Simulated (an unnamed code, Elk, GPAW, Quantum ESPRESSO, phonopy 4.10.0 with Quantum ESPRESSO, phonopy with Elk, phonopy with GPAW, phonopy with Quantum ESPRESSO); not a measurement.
## KAl (Pm-3m): frozen phonons in the unit cell

Wanted: relaxed cell and Γ modes of KAl (Pm-3m), from more than one program.

Main program and level: Quantum ESPRESSO 7.5; DFT LDA, plane waves, GBRV ultrasoft pseudopotentials (first level).

The structure was built from a prototype and need not be the compound's stable phase.

## 1. The structure

Symmetry: Pm-3m, No. 221, cubic system. Conventional cell: a = 4.381 Å, b = 4.381 Å, c = 4.381 Å, α = 90.00°, β = 90.00°, γ = 90.00°. Al has 8 K at 3.79 Å nearest. Nearest to K lie 8 Al at 3.79 Å. Farther neighbours are not listed.

## 2. A probe with smearing

A cheap run with smearing and empty bands tells whether the crystal has a gap, which sets the smearing width and the k meshes later on.

This step: DFT PBEsol, scalar-relativistic, plane waves, PAW; PAW set soft_1 (unnamed code).

Contents of input.yaml:

```yaml
crystal:
  lattice:
    - [4.38082218, 0.0, 0.0]
    - [0.0, 4.38082218, 0.0]
    - [0.0, 0.0, 4.38082218]
  atoms:
    - { symbol: Al, position: [0.0, 0.0, 0.0] }
    - { symbol: K, position: [0.5, 0.5, 0.5] }
kpoints:
  mp_grid: { grid: [4, 4, 4] }
hamiltonian:
  xc: pbesol
  pseudopotentials: { kind: paw, paw: { folder: soft_1 }, xc_functional: pbe }
scf:
  occupations: { method: gaussian, width: 0.1 }
output:
  forces: true
  stress: true
  eigenvalues: true
```

Launch:

```console
> dft run input.yaml --threads 2 --pin off --max-ram 5120MiB --backend cpu --events-out ev --progress --plain --runs-dir out
```

Numbers of over 12 decimals in the logs are rounded to 6 here.

Log:

```text
Engine: dft, x86_64-unknown-linux-gnu
Pseudopotentials: kind: paw
Pseudopotential: Al, paw, valence charge 3, recommended cutoff 420 eV (normal), soft_1/Al.paw
Pseudopotential: K, paw, valence charge 9, recommended cutoff 420 eV (normal), soft_1/K.paw
Functional definition: PBEsol
  exchange = pbesol_x
  correlation = pbesol_c
Crystal: 2 atoms, lattice volume = 84.075 Å³
Basis set: ecut = 420 eV, 1647 PW (Γ), exchange–correlation on 60×60×60 points (8 copies of the dense FFT grid, shifted against one another)
Bands: 10, of which v1, the nominal top of the filled ones, is band 6 counted from 1 (5 counted from 0)
Symmetry: 48 space group operations
Space group: Pm-3m (ITA 221), of the structure as read, at distance tolerance 4.4e-5 Å
k-points: 10 of 64
Non-local potential: Al, projectors of the file, l = 0: 2, l = 1: 2, l = 2: 1
Non-local potential: K, projectors of the file, l = 0: 3, l = 1: 2, l = 2: 2
[...]
E_smearing   = -0.006671  (= −TS)
  E_closure    = 0.000000  (closes the sum)
  Σ components = -2039.187194   (vs F -2039.187194, Δ=0.00e0)
--- Forces (eV/Å), atoms counted from 1 ---
  atom   1  Al    -0.00000000    -0.00000000    -0.00000000
  atom   2  K      0.00000000     0.00000000     0.00000000
  max |Σ_I F_I| component: 1.34e-29 eV/Å
--- Stress (GPa, compression-positive) ---
       -2.103025      -0.000000       0.000000
       -0.000000      -2.103025      -0.000000
        0.000000       0.000000      -2.103025
  P = ⅓ Tr σ = -2.1030 GPa (-21.030 kbar)
--- Band table (eV; the first three rows and the last of 10) ---
  k-point 0: bands = ["-28.2561", "-11.7938", "-11.7938", "-11.7938", "-2.8464", "4.6158", "4.6158", "4.6158", "5.3081", "5.3081"]
  k-point 1: bands = ["-28.2542", "-11.8391", "-11.7896", "-11.7896", "-2.4544", "2.2737", "4.6492", "4.6492", "5.7456", "6.5381"]
  k-point 2: bands = ["-28.2523", "-11.8837", "-11.7854", "-11.7854", "-1.8714", "0.8725", "4.6771", "4.6771", "6.7012", "7.6007"]
  k-point 9: bands = ["-28.2451", "-11.8549", "-11.8549", "-11.8549", "-0.5020", "2.2599", "2.2599", "2.2599", "5.9992", "5.9992"]
[key lines of the parts left out:]
SCF converged after 6 iterations
Free energy (F): -2039.187194 eV
Fermi energy:    2.530688 eV
```

The job ended after 0.61 s (2 threads of AMD EPYC 7B13 (Zen 3), shared host; peak memory 0.33 GiB).

Numbers from this step:

```
pressure          : -2.103 GPa
volume per atom   : 42.04 Å³
gap on the k-mesh : 0 eV
```

No gap opens on this mesh, so smearing is kept; the start stands at -2.1 GPa.

## 3. Relaxing the cell, Quantum ESPRESSO LDA

A level has its own equilibrium cell, which is sought here; levels that aren't relaxed below take the first one's cell. Plane waves with GBRV ultrasoft potentials: the basis doesn't move with the atoms and converges with the cutoff.

This step: DFT LDA, plane waves, GBRV ultrasoft pseudopotentials (Quantum ESPRESSO 7.5).

Contents of relax.py:

```python
import os
import numpy as np
from ase.io import read, write
from ase.calculators.espresso import Espresso, EspressoProfile
from ase.constraints import FixSymmetry
from ase.optimize import BFGS
from ase.filters import FrechetCellFilter

def calculator(label):
    return Espresso(profile=EspressoProfile(command='mpirun -n 2 pw.x -nk 2', pseudo_dir=os.path.abspath('pseudo')), directory=label,
                    pseudopotentials={'Al': 'Al.upf', 'K': 'K.upf'}, kpts=(10, 10, 10),
                    input_data=dict(ecutwfc=54.0, ecutrho=324.0, occupations='smearing', smearing='fd', degauss=0.00735, conv_thr=1e-10,
                                    mixing_beta=0.7, electron_maxstep=200, tprnfor=True, tstress=True))

atoms = read('POSCAR')
atoms.set_constraint(FixSymmetry(atoms, symprec=1e-3))
atoms.calc = calculator('relax')
opt = BFGS(FrechetCellFilter(atoms), trajectory='relax.traj')
if not opt.run(fmax=0.002, steps=80):
    raise RuntimeError('relaxation not converged')
print('cell', atoms.cell.cellpar().round(4), 'volume per atom', round(atoms.get_volume() / len(atoms), 4))
```

Contents of POSCAR:

```
Al K 
 1.0000000000000000
     4.3808221800000000    0.0000000000000000    0.0000000000000000
     0.0000000000000000    4.3808221800000000    0.0000000000000000
     0.0000000000000000    0.0000000000000000    4.3808221800000000
 Al  K  
   1   1
Direct
  0.0000000000000000  0.0000000000000000  0.0000000000000000
  0.5000000000000000  0.5000000000000000  0.5000000000000000
```

Launch:

```console
> python relax.py
```

Log:

```text
[clock times left out]
Step          Energy          fmax
BFGS:    0     -864.162314        0.723386
BFGS:    1     -864.184187        0.699148
BFGS:    2     -864.406354        0.045130
BFGS:    3     -864.406953        0.017145
BFGS:    4     -864.407017        0.000456
cell [ 3.9609  3.9609  3.9609 90.     90.     90.    ] volume per atom 31.07
```

Relaxation path:

```tsv
step	energy less that of the first step (eV)	volume (Å³)
1	0.0000	84.07
2	-0.0219	82.78
3	-0.2440	61.33
4	-0.2446	62.45
5	-0.2447	62.14
```

```tsv
conventional cell, symmetrised	before	after	change
a (Å)	4.381	3.961	-9.6 %
b (Å)	4.381	3.961	-9.6 %
c (Å)	4.381	3.961	-9.6 %
volume (Å³/atom)	42.04	31.07	-26.1 %
```

The relaxed structure:

```
CELL_PARAMETERS angstrom
3.96087 0.00000 0.00000
0.00000 3.96087 0.00000
0.00000 0.00000 3.96087
ATOMIC_POSITIONS crystal
Al 0.00000 0.00000 0.00000
K 0.50000 0.50000 0.50000
```

Numbers from this step:

- volume per atom: 31.07 Å³

The cutoff is raised for this step, since the stress converges more slowly than the forces and a low one would shrink the cell.

## 4. Forces on displaced atoms, Quantum ESPRESSO LDA (own cell)

At the zone centre all cells move alike, so single atoms of the unit cell are moved, by 0.01 Å along the few directions that symmetry leaves unlike.

Contents of forces.py:

```python
import os
import numpy as np
from ase.io import read, write
from ase.calculators.espresso import Espresso, EspressoProfile
from glob import glob

def calculator(label):
    return Espresso(profile=EspressoProfile(command='mpirun -n 2 pw.x -nk 2', pseudo_dir=os.path.abspath('pseudo')), directory=label,
                    pseudopotentials={'Al': 'Al.upf', 'K': 'K.upf'}, kpts=(10, 10, 10),
                    input_data=dict(ecutwfc=40.0, ecutrho=240.0, occupations='smearing', smearing='fd', degauss=0.00735, conv_thr=1e-10,
                                    mixing_beta=0.7, electron_maxstep=200, tprnfor=True, tstress=False))

forces = []
for name in sorted(glob('POSCAR-*')):
    atoms = read(name, format='vasp')
    atoms.calc = calculator(name.replace('POSCAR', 'disp'))
    forces.append(atoms.get_forces())
    print(name, 'energy', round(atoms.get_potential_energy(), 6), 'eV  largest force', round(float(abs(forces[-1]).max()), 5), 'eV/A', flush=True)
np.save('forces.npy', np.array(forces))
```

Contents of POSCAR:

```
Al K 
 1.0000000000000000
     3.9608696999999982    0.0000000000000000    0.0000000000000000
     0.0000000000000000    3.9608696999999982    0.0000000000000000
     0.0000000000000000    0.0000000000000000    3.9608696999999982
 Al  K  
   1   1
Direct
  0.0000000000000000  0.0000000000000000  0.0000000000000000
  0.5000000000000000  0.5000000000000000  0.5000000000000000
```

Contents of displace.py:

```python
import phonopy
from phonopy.interface.calculator import read_crystal_structure, write_supercells_with_displacements

cell, info = read_crystal_structure('POSCAR', interface_mode='vasp')
ph = phonopy.Phonopy(cell, supercell_matrix=[1, 1, 1], primitive_matrix='P')
ph.generate_displacements(distance=0.01)
write_supercells_with_displacements('vasp', ph.supercell, ph.supercells_with_displacements)
ph.save('phonopy_disp.yaml')
print(len(ph.supercells_with_displacements), 'displaced supercells of', len(ph.supercell), 'atoms')
```

Launch:

```console
> python displace.py
> python forces.py
```

Log:

```text
POSCAR-001 energy -864.375413 eV  largest force 0.01816 eV/A
POSCAR-002 energy -864.375416 eV  largest force 0.01805 eV/A
```

The largest force component is 0.018 eV/Å. The forces are taken at 40 Ry, well under the cutoff of the relaxation, so they carry a larger basis error.

## 5. Force constants by phonopy, Quantum ESPRESSO LDA (own cell)

Forces over shifts give the constants, symmetry fills in the rest, and the drift of the forces is removed so that the acoustic modes vanish at Γ.

Contents of phonons.py:

```python
import numpy as np
import phonopy

ph = phonopy.load('phonopy_disp.yaml', produce_fc=False, is_nac=False)
f = np.load('forces.npy')
ph.forces = f - f.mean(axis=1, keepdims=True)
ph.produce_force_constants()
ph.symmetrize_force_constants()
ph.run_qpoints([[0, 0, 0]])
print('THz', np.round(ph.qpoints.frequencies[0], 3))
ph.set_irreps([0, 0, 0], degeneracy_tolerance=0.05)
ph.show_irreps()
```

Launch:

```console
> python phonons.py
```

Log:

```text
THz [-0.    -0.    -0.     5.265  5.265  5.265]

-------------------------------
  Irreducible representations
-------------------------------
q-point: [0. 0. 0.]
Point group: m-3m
Point group at q-point: m-3m

Original rotation matrices:

     1         2         3         4         5         6
 --------  --------  --------  --------  --------  --------
  1  0  0  -1  0  0   0 -1  0   0  1  0  -1  0  0   1  0  0
  0  1  0   0 -1  0   1  0  0  -1  0  0   0 -1  0   0  1  0
  0  0  1   0  0 -1   0  0  1   0  0 -1   0  0  1   0  0 -1

     7         8         9        10        11        12
 --------  --------  --------  --------  --------  --------
  0  1  0   0 -1  0   1  0  0  -1  0  0   0 -1  0   0  1  0
 -1  0  0   1  0  0   0 -1  0   0  1  0  -1  0  0   1  0  0
  0  0  1   0  0 -1   0  0 -1   0  0  1   0  0 -1   0  0  1

    13        14        15        16        17        18
 --------  --------  --------  --------  --------  --------
 -1  0  0   1  0  0   0  1  0   0 -1  0   0  0  1   0  0 -1
  0  1  0   0 -1  0   1  0  0  -1  0  0   1  0  0  -1  0  0
  0  0 -1   0  0  1   0  0 -1   0  0  1   0  1  0   0 -1  0

    19        20        21        22        23        24
 --------  --------  --------  --------  --------  --------
  0  0  1   0  0 -1   0  0  1   0  0 -1   0  0  1   0  0 -1
  0 -1  0   0  1  0  -1  0  0   1  0  0   0  1  0   0 -1  0
  1  0  0  -1  0  0   0 -1  0   0  1  0  -1  0  0   1  0  0

    25        26        27        28        29        30
 --------  --------  --------  --------  --------  --------
  0  0 -1   0  0  1   0  0 -1   0  0  1   0  0 -1   0  0  1
  1  0  0  -1  0  0   0 -1  0   0  1  0  -1  0  0   1  0  0
  0 -1  0   0  1  0  -1  0  0   1  0  0   0  1  0   0 -1  0

    31        32        33        34        35        36
 --------  --------  --------  --------  --------  --------
  0  0 -1   0  0  1   0  1  0   0 -1  0   1  0  0  -1  0  0
[...]
37        38        39        40        41        42
 --------  --------  --------  --------  --------  --------
[...]
43        44        45        46        47        48
 --------  --------  --------  --------  --------  --------
[...]
Transformation matrix:

 1.000  0.000  0.000
 0.000  1.000  0.000
 0.000  0.000  1.000

Rotation matrices after transformation matrix:

     E         i        C4        S4       C4^2       sgh
 --------  --------  --------  --------  --------  --------
[...]
C4        S4       C4^2       sgh       C2        sgd
 --------  --------  --------  --------  --------  --------
[...]
C4^2       sgh       C2        sgd       C3        S6
 --------  --------  --------  --------  --------  --------
[...]
C2        sgd       C3        S6        C4        S4
 --------  --------  --------  --------  --------  --------
[...]
C3        S6        C2        sgd       C3        S6
 --------  --------  --------  --------  --------  --------
[...]
C4        S4        C3        S6        C4        S4
 --------  --------  --------  --------  --------  --------
[...]
0  1  0   0 -1  0   0  0  1   0  0 -1   0  0  1   0  0 -1
  1  0  0  -1  0  0   1  0  0  -1  0  0   0 -1  0   0  1  0

    C3        S6        C2        sgd       C3        S6
 --------  --------  --------  --------  --------  --------
  0 -1  0   0  1  0  -1  0  0   1  0  0   0 -1  0   0  1  0
  0  0  1   0  0 -1   0  0  1   0  0 -1   0  0 -1   0  0  1
 -1  0  0   1  0  0   0  1  0   0 -1  0   1  0  0  -1  0  0

    C2        sgd       C3        S6        C4        S4
 --------  --------  --------  --------  --------  --------
 -1  0  0   1  0  0   0  1  0   0 -1  0   1  0  0  -1  0  0
  0  0 -1   0  0  1   0  0 -1   0  0  1   0  0 -1   0  0  1
  0 -1  0   0  1  0  -1  0  0   1  0  0   0  1  0   0 -1  0

Character table:

  1 (   0.000): T1u
    ( 3,   0.0) ( 3, 180.0) ( 1,   0.0) ( 1, 180.0) ( 1, 180.0) ( 1,   0.0)
    ( 1,   0.0) ( 1, 180.0) ( 1, 180.0) ( 1,   0.0) ( 1, 180.0) ( 1,   0.0)
    ( 1, 180.0) ( 1,   0.0) ( 1, 180.0) ( 1,   0.0) ( 0,   0.0) ( 0,   0.0)
    ( 1, 180.0) ( 1,   0.0) ( 0,   0.0) ( 0,   0.0) ( 1,   0.0) ( 1, 180.0)
    ( 0,   0.0) ( 0,   0.0) ( 1, 180.0) ( 1,   0.0) ( 0,   0.0) ( 0,   0.0)
    ( 1,   0.0) ( 1, 180.0) ( 0,   0.0) ( 0,   0.0) ( 1,   0.0) ( 1, 180.0)
    ( 0,   0.0) ( 0,   0.0) ( 1, 180.0) ( 1,   0.0) ( 0,   0.0) ( 0,   0.0)
    ( 1, 180.0) ( 1,   0.0) ( 0,   0.0) ( 0,   0.0) ( 1,   0.0) ( 1, 180.0)

  4 (   5.265): T1u
    ( 3,   0.0) ( 3, 180.0) ( 1,   0.0) ( 1, 180.0) ( 1, 180.0) ( 1,   0.0)
    ( 1,   0.0) ( 1, 180.0) ( 1, 180.0) ( 1,   0.0) ( 1, 180.0) ( 1,   0.0)
    ( 1, 180.0) ( 1,   0.0) ( 1, 180.0) ( 1,   0.0) ( 0,   0.0) ( 0,   0.0)
    ( 1, 180.0) ( 1,   0.0) ( 0,   0.0) ( 0,   0.0) ( 1,   0.0) ( 1, 180.0)
    ( 0,   0.0) ( 0,   0.0) ( 1, 180.0) ( 1,   0.0) ( 0,   0.0) ( 0,   0.0)
    ( 1,   0.0) ( 1, 180.0) ( 0,   0.0) ( 0,   0.0) ( 1,   0.0) ( 1, 180.0)
    ( 0,   0.0) ( 0,   0.0) ( 1, 180.0) ( 1,   0.0) ( 0,   0.0) ( 0,   0.0)
    ( 1, 180.0) ( 1,   0.0) ( 0,   0.0) ( 0,   0.0) ( 1,   0.0) ( 1, 180.0)
```

Numbers from this step:

- highest optical zone-centre mode (no LO-TO term): 175.6 cm⁻¹
- lowest optical zone-centre mode: 175.6 cm⁻¹

No LO-TO term; unit eigenvectors of the mass-weighted matrix. Modes at Γ, with each element's share of the kinetic energy:

```tsv
mode	frequency (cm⁻¹)	symmetry	Al %	K %
1	0.0	T1u	41	59
2	0.0	T1u	41	59
3	0.0	T1u	41	59
4	175.6	T1u	59	41
5	175.6	T1u	59	41
6	175.6	T1u	59	41
```

Displacements in mode 5 (175.6 cm⁻¹), the largest set to 1:
```
Al1  1.00  0.00  0.00
K2  -0.69  0.00  0.00
```

The lowest optical mode at Γ lies at 176 cm⁻¹.

## 6. Displaced cells, GPAW LDA

Plane waves don't move with the atoms and converge with the cutoff; the PAW setups add fixed atomic parts.

This step: DFT LDA, scalar-relativistic, plane waves, GPAW PAW setups (GPAW 26.7.0).

Contents of forces.py:

```python
import os
import numpy as np
from ase.io import read, write
from gpaw import GPAW, PW, FermiDirac
from glob import glob
from ase.parallel import parprint, world

def calculator(label):
    return GPAW(mode=PW(500), xc='LDA', kpts={'size': (10, 10, 10), 'gamma': True}, occupations=FermiDirac(0.1),
                convergence={'forces': 1e-4, 'density': 1e-7}, maxiter=200, txt=label + '.txt')

forces = []
for name in sorted(glob('POSCAR-*')):
    atoms = read(name, format='vasp')
    atoms.calc = calculator(name.replace('POSCAR', 'disp'))
    forces.append(atoms.get_forces())
    parprint(name, 'energy', round(atoms.get_potential_energy(), 6), 'eV  largest force', round(float(abs(forces[-1]).max()), 5), 'eV/A', flush=True)
if world.rank == 0:
    np.save('forces.npy', np.array(forces))
```

POSCAR is that of step 4.

displace.py is that of step 4.

Launch:

```console
> python displace.py
> mpirun -n 2 gpaw python forces.py
```

Log:

```text
POSCAR-001 energy -4.49606 eV  largest force 0.01809 eV/A
POSCAR-002 energy -4.49606 eV  largest force 0.0181 eV/A
```

Numbers from this step:

```
net force left over, by displaced cell : 0, 1.00e-5 eV/Å
```

The largest force component is 0.018 eV/Å.

[end of part 1 of 2]

[Host names and launcher messages were left out of these logs when they were recorded.]

[Logs are printed without paths, hosts, clocks, repeated set-up lines and the standing remarks that a program may print on its own settings, such as how far it seeks lower states.]

[Hosts, paths, dates, database ids (printed as entryN), source tags and the programs' standing remarks are cut or masked in the printed files.]
